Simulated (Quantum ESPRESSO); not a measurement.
# Simulated XPS, UPS and emission spectra of Ta2N, part 2 of 13

Wanted: projected DOS of Ta2N, weighted into photoemission and X-ray emission spectra, at several levels of theory.

Quantum ESPRESSO 7.5; DFT, PBE, plane waves, ultrasoft GBRV pseudopotentials, scalar-relativistic (the session's first sound run).

So far. Step 2 (The base run: self-consistent run): The run ends at a pressure of -2.96 GPa, with forces up to 0.091 eV/Å.

## Step 3: The base run: levels for the DOS

The levels for the density of states are solved on the fixed potential, without another SCF cycle.

File nscf.in:

```
&control
  calculation = 'nscf'
  prefix = 'pes'
  outdir = './tmp'
  pseudo_dir = './pp'
  verbosity = 'high'
/
&system
  ibrav = 0
  nat = 3
  ntyp = 3
  ecutwfc = 40.0
  ecutrho = 200.0
  occupations = 'smearing'
  nbnd = 26
  smearing = 'fd'
  degauss = 0.00367
  nspin = 2
  starting_magnetization(1) = 0.046
  starting_magnetization(2) = -0.046
/
&electrons
  conv_thr = 1.8e-08
  mixing_beta = 0.3
  electron_maxstep = 120
  diago_full_acc = .true.
/
ATOMIC_SPECIES
Ta 180.9479 ta_pbe_v1.uspp.F.UPF
Ta1 180.9479 ta_pbe_v1.uspp.F.UPF
N 14.0070 n_pbe_v1.2.uspp.F.UPF
CELL_PARAMETERS angstrom
 3.112861506 0.000000000 0.000000000
 -1.556430753 2.695817143 0.000000000
 0.000000000 0.000000000 4.869841000
ATOMIC_POSITIONS crystal
Ta 0.333333333 0.666666667 0.254711000
Ta1 0.666666667 0.333333333 0.745289000
N 0.000000000 0.000000000 0.000000000
K_POINTS automatic
24 24 12 0 0 0
```

Started as:

```sh
> OMP_NUM_THREADS=1 mpirun -n 4 pw.x -nk 4 -in nscf.in > nscf.out
```

Log:

```text
[banner, memory and clock lines left out]
Program PWSCF v.7.5 starts

          URL

     Atomic positions and unit cell read from directory:
     ./tmp/pes.save/

     Message from routine setup:
     using ibrav=0 with symmetry is DISCOURAGED, use correct ibrav instead

     G-vector sticks info

     bravais-lattice index     =            0
     lattice parameter (alat)  =       5.8825  a.u.
     unit-cell volume          =     275.7793 (a.u.)^3
     number of atoms/cell      =            3
     number of atomic types    =            3
     number of electrons       =        31.00
     number of Kohn-Sham states=           26
     kinetic-energy cutoff     =      40.0000  Ry
     charge density cutoff     =     200.0000  Ry
     Exchange-correlation= SLA  PW   PBE  PBE
                           (   1   4   3   4   0   0   0)

     celldm(1)=   5.882456  celldm(2)=   0.000000  celldm(3)=   0.000000
     celldm(4)=   0.000000  celldm(5)=   0.000000  celldm(6)=   0.000000

     crystal axes: (cart. coord. in units of alat)
               a(1) = (   1.000000   0.000000   0.000000 )
               a(2) = (  -0.500000   0.866025   0.000000 )
               a(3) = (   0.000000   0.000000   1.564426 )

     reciprocal axes: (cart. coord. in units 2 pi/alat)
               b(1) = (  1.000000  0.577350 -0.000000 )
               b(2) = (  0.000000  1.154701  0.000000 )
               b(3) = (  0.000000 -0.000000  0.639212 )

     PseudoPot. # 1 for Ta read from file:
     ./pp/ta_pbe_v1.uspp.F.UPF
     Pseudo is Ultrasoft + core correction, Zval = 13.0
     Generated by new atomic code, or converted to UPF format
     Using radial grid of  921 points,  7 beta functions with:
                l(1) =   0
                l(2) =   0
                l(3) =   1
                l(4) =   1
                l(5) =   2
                l(6) =   2
                l(7) =   3
     Q(r) pseudized with  6 coefficients,  rinner =    1.300   1.300   1.300
                                                       1.300   1.300   1.300
                                                       1.300

     PseudoPot. # 2 for Ta read from file:
     ./pp/ta_pbe_v1.uspp.F.UPF
     Pseudo is Ultrasoft + core correction, Zval = 13.0
     Generated by new atomic code, or converted to UPF format
     Using radial grid of  921 points,  7 beta functions with:
                l(1) =   0
                l(2) =   0
                l(3) =   1
                l(4) =   1
                l(5) =   2
                l(6) =   2
                l(7) =   3
     Q(r) pseudized with  6 coefficients,  rinner =    1.300   1.300   1.300
                                                       1.300   1.300   1.300
                                                       1.300

     PseudoPot. # 3 for N  read from file:
     ./pp/n_pbe_v1.2.uspp.F.UPF
     Pseudo is Ultrasoft + core correction, Zval =  5.0
     Generated by new atomic code, or converted to UPF format
     Using radial grid of  729 points,  4 beta functions with:
                l(1) =   0
                l(2) =   0
                l(3) =   1
                l(4) =   1
     Q(r) pseudized with  8 coefficients,  rinner =    0.900   0.900   0.900

     atomic species   valence    mass     pseudopotential
     Ta               13.00   180.94790     Ta( 1.00)
     Ta1              13.00   180.94790     Ta( 1.00)
     N                 5.00    14.00700     N ( 1.00)

     Starting magnetic structure
     atomic species   magnetization
     Ta              0.046
     Ta1            -0.046
     N               0.000

      6 Sym. Ops. (no inversion) found

                                    s                        frac. trans.

      isym =  1     identity

 cryst.   s( 1) = (     1          0          0      )
                  (     0          1          0      )
                  (     0          0          1      )

 cart.    s( 1) = (  1.0000000 -0.0000000  0.0000000 )
                  (  0.0000000  1.0000000  0.0000000 )
                  (  0.0000000  0.0000000  1.0000000 )

      isym =  2     120 deg rotation - cryst. axis [0,0,1]

 cryst.   s( 2) = (     0          1          0      )
                  (    -1         -1          0      )
                  (     0          0          1      )

 cart.    s( 2) = ( -0.5000000 -0.8660254  0.0000000 )
                  (  0.8660254 -0.5000000  0.0000000 )
                  (  0.0000000  0.0000000  1.0000000 )

      isym =  3     120 deg rotation - cryst. axis [0,0,-1]

 cryst.   s( 3) = (    -1         -1          0      )
                  (     1          0          0      )
                  (     0          0          1      )

 cart.    s( 3) = ( -0.5000000  0.8660254  0.0000000 )
                  ( -0.8660254 -0.5000000  0.0000000 )
                  (  0.0000000  0.0000000  1.0000000 )

      isym =  4     inv. 180 deg rotation - cart. axis [1,0,0]

 cryst.   s( 4) = (    -1          0          0      )
                  (     1          1          0      )
                  (     0          0          1      )

 cart.    s( 4) = ( -1.0000000 -0.0000000  0.0000000 )
                  (  0.0000000  1.0000000  0.0000000 )
                  (  0.0000000  0.0000000  1.0000000 )

      isym =  5     inv. 180 deg rotation - cryst. axis [0,1,0]

 cryst.   s( 5) = (     1          1          0      )
                  (     0         -1          0      )
                  (     0          0          1      )

 cart.    s( 5) = (  0.5000000  0.8660254  0.0000000 )
                  (  0.8660254 -0.5000000  0.0000000 )
                  (  0.0000000  0.0000000  1.0000000 )

      isym =  6     inv. 180 deg rotation - cryst. axis [1,1,0]

 cryst.   s( 6) = (     0         -1          0      )
                  (    -1          0          0      )
                  (     0          0          1      )

 cart.    s( 6) = (  0.5000000 -0.8660254  0.0000000 )
                  ( -0.8660254 -0.5000000  0.0000000 )
                  (  0.0000000  0.0000000  1.0000000 )

   Cartesian axes

     site n.     atom                  positions (alat units)
         1        Ta     tau(   1) = (  -0.0000000   0.5773503   0.3984765  )
         2        Ta1    tau(   2) = (   0.5000000   0.2886751   1.1659494  )
         3        N      tau(   3) = (   0.0000000   0.0000000   0.0000000  )

   Crystallographic axes

     site n.     atom                  positions (cryst. coord.)
         1        Ta     tau(   1) = (  0.3333333  0.6666667  0.2547110  )
         2        Ta1    tau(   2) = (  0.6666667  0.3333333  0.7452890  )
         3        N      tau(   3) = (  0.0000000  0.0000000  0.0000000  )

     number of k points=   667  Fermi-Dirac smearing, width (Ry)=  0.0037
                       cart. coord. in units 2pi/alat
        k(    1) = (   0.0000000   0.0000000   0.0000000), wk =   0.0001447
        k(    2) = (   0.0000000   0.0000000   0.0532677), wk =   0.0002894
        k(    3) = (   0.0000000   0.0000000   0.1065354), wk =   0.0002894
        k(    4) = (   0.0000000   0.0000000   0.1598030), wk =   0.0002894
        k(    5) = (   0.0000000   0.0000000   0.2130707), wk =   0.0002894
        k(    6) = (   0.0000000   0.0000000   0.2663384), wk =   0.0002894
        k(    7) = (   0.0000000   0.0000000  -0.3196061), wk =   0.0001447
        k(    8) = (   0.0000000   0.0481125   0.0000000), wk =   0.0008681
        k(    9) = (   0.0000000   0.0481125   0.0532677), wk =   0.0008681
        k(   10) = (   0.0000000   0.0481125   0.1065354), wk =   0.0008681
        k(   11) = (   0.0000000   0.0481125   0.1598030), wk =   0.0008681
        k(   12) = (   0.0000000   0.0481125   0.2130707), wk =   0.0008681
        k(   13) = (   0.0000000   0.0481125   0.2663384), wk =   0.0008681
        k(   14) = (   0.0000000   0.0481125  -0.3196061), wk =   0.0008681
        k(   15) = (   0.0000000   0.0962250   0.0000000), wk =   0.0008681
        k(   16) = (   0.0000000   0.0962250   0.0532677), wk =   0.0008681
[...]
cryst. coord.
[...]
k(  535) = (  -0.0833333  -0.1250000   0.2500000), wk =   0.0017361
        k(  536) = (  -0.0833333  -0.1250000   0.3333333), wk =   0.0017361
        k(  537) = (  -0.0833333  -0.1250000   0.4166667), wk =   0.0017361
        k(  538) = (  -0.0833333  -0.1666667   0.0833333), wk =   0.0017361
        k(  539) = (  -0.0833333  -0.1666667   0.1666667), wk =   0.0017361
        k(  540) = (  -0.0833333  -0.1666667   0.2500000), wk =   0.0017361
        k(  541) = (  -0.0833333  -0.1666667   0.3333333), wk =   0.0017361
        k(  542) = (  -0.0833333  -0.1666667   0.4166667), wk =   0.0017361
        k(  543) = (  -0.0833333  -
[... cut ...]
00   0.0000   0.0000   0.0000
     0.0000   0.0000

          k =-0.0417-0.2165 0.2663 (  1171 PWs)   bands (ev):

   -49.0577 -49.0404 -15.7951 -15.6523 -15.4358 -15.3970 -15.3424 -15.3256
     2.5990  11.3963  12.6650  13.4022  16.3593  16.9147  17.7065  19.4075
    20.6476  21.0725  21.7877  21.9881  22.6671  23.3939  24.2287  25.8271
    30.9582  32.5986

     occupation numbers
     1.0000   1.0000   1.0000   1.0000   1.0000   1.0000   1.0000   1.0000
     1.0000   1.0000   1.0000   1.0000   1.0000   1.0000   1.0000   0.9653
     0.0000   0.0000   0.0000   0.0000   0.0000   0.0000   0.0000   0.0000
     0.0000   0.0000

          k =-0.0417-0.2646 0.0533 (  1176 PWs)   bands (ev):

   -49.0733 -49.0160 -15.9404 -15.6445 -15.5408 -15.4629 -15.2918 -15.2079
     2.6317  11.6488  12.3229  13.4290  15.9476  16.8635  18.0357  19.8294
    20.2798  20.8497  21.6435  22.6199  23.4467  24.0272  25.0373  27.2658
    29.8751  31.8813

     occupation numbers
     1.0000   1.0000   1.0000   1.0000   1.0000   1.0000   1.0000   1.0000
     1.0000   1.0000   1.0000   1.0000   1.0000   1.0000   1.0000   0.0059
     0.0000   0.0000   0.0000   0.0000   0.0000   0.0000   0.0000   0.0000
     0.0000   0.0000

          k =-0.0417-0.2646 0.1065 (  1173 PWs)   bands (ev):

   -49.0703 -49.0190 -15.9215 -15.6298 -15.5564 -15.4616 -15.2997 -15.2213
     2.6486  11.5666  12.3817  13.3931  16.0317  16.8572  18.1092  19.8709
    20.3394  20.8417  21.7620  22.7273  23.4020  23.6950  24.4493  27.2540
    29.8819  32.4077

     occupation numbers
     1.0000   1.0000   1.0000   1.0000   1.0000   1.0000   1.0000   1.0000
[...]
0.0000   0.0000

          k =-0.0417-0.2646 0.1598 (  1169 PWs)   bands (ev):

[...]
29.8009  33.1252

     occupation numbers
[...]
0.0000   0.0000

          k =-0.0417-0.2646 0.2131 (  1173 PWs)   bands (ev):

[...]
30.0552  33.2981

     occupation numbers
[...]
0.0000   0.0000

          k =-0.0417-0.2646 0.2663 (  1173 PWs)   bands (ev):

[...]
30.5775  32.9488

     occupation numbers
[...]
0.0000   0.0000

          k =-0.0417-0.3127 0.0533 (  1177 PWs)   bands (ev):

[...]
30.3918  31.3884

     occupation numbers
[...]
0.0000   0.0000

          k =-0.0417-0.3127 0.1065 (  1175 PWs)   bands (ev):

[...]
29.9594  32.2890

     occupation numbers
[...]
k =-0.0417-0.3127 0.1598 (  1173 PWs)   bands (ev):

[...]
occupation numbers
[...]
k =-0.0417-0.3127 0.2131 (  1175 PWs)   bands (ev):

[...]
occupation numbers
[...]
k =-0.0417-0.3127 0.2663 (  1178 PWs)   bands (ev):

[...]
occupation numbers
[...]
k =-0.0417-0.3608 0.0533 (  1176 PWs)   bands (ev):

[...]
occupation numbers
[...]
k =-0.0417-0.3608 0.1065 (  1177 PWs)   bands (ev):

[...]
occupation numbers
[...]
k =-0.0417-0.3608 0.1598 (  1173 PWs)   bands (ev):

[...]
occupation numbers
[...]
k =-0.0417-0.3608 0.2131 (  1176 PWs)   bands (ev):

[...]
occupation numbers
[...]
k =-0.0417-0.3608 0.2663 (  1182 PWs)   bands (ev):

[...]
occupation numbers
[...]
occupation numbers
[...]
k =-0.0417-0.5052 0.1065 (  1178 PWs)   bands (ev):

[...]
occupation numbers
[...]
k =-0.0417-0.5052 0.1598 (  1178 PWs)   bands (ev):

[...]
occupation numbers
[...]
k =-0.0417-0.5052 0.2131 (  1182 PWs)   bands (ev):

[...]
occupation numbers
[...]
k =-0.0417-0.5052 0.2663 (  1178 PWs)   bands (ev):

[...]
28.5064  30.8056

     occupation numbers
[...]
0.0000   0.0000

          k =-0.0417-0.5533 0.0533 (  1186 PWs)   bands (ev):

[...]
28.9025  29.7208

     occupation numbers
[...]
0.0000   0.0000

          k =-0.0417-0.5533 0.1065 (  1185 PWs)   bands (ev):

[...]
29.2653  29.4662

     occupation numbers
[...]
0.0000   0.0000   0.0000   0.0000   0.0000   0.0000   0.0000   0.0000
     0.0000   0.0000

          k =-0.0417-0.5533 0.1598 (  1180 PWs)   bands (ev):

   -49.0340 -49.0162 -16.0444 -15.9032 -15.5726 -15.5233 -15.3804 -15.3303
     2.9959  11.1084  12.9767  13.3114  15.5958  17.2297  17.9021  20.2659
    21.1126  22.7019  23.0114  23.6152  24.3771  25.1277  25.7130  27.1244
    29.1529  29.6575

     occupation numbers
     1.0000   1.0000   1.0000   1.0000   1.0000   1.0000   1.0000   1.0000
     1.0000   1.0000   1.0000   1.0000   1.0000   1.0000   1.0000   0.0000
     0.0000   0.0000   0.0000   0.0000   0.0000   0.0000   0.0000   0.0000
     0.0000   0.0000

          k =-0.0417-0.5533 0.2131 (  1181 PWs)   bands (ev):

   -49.0314 -49.0188 -16.0549 -15.9531 -15.5373 -15.4715 -15.4055 -15.3288
     2.9839  11.1120  12.9462  13.3663  1
```

Run time: 70 s. Hardware: 4 MPI ranks of Arm Neoverse V2, shared host; 4.6 min of CPU time.

This step gave:

| Quantity | Value |
| --- | --- |
| Fermi energy | 19.57 eV |

[end of part 2 of 13]

[Logs are printed without paths, hosts, clocks, repeated set-up lines and the standing remarks that a program may print on its own settings, such as how far it seeks lower states.]

[Hosts, paths, dates, database ids (printed as entryN), source tags and the programs' standing remarks are cut or masked in the printed files.]

[Maps of the electrostatic potential energy from the unnamed code leave out the sawtooth potential of an applied field or a dipole correction, so their vacuum need not be flat; work functions include it.]

[Peak lists hold at most the 14 tallest peaks of each spectrum; further lines can be left out.]
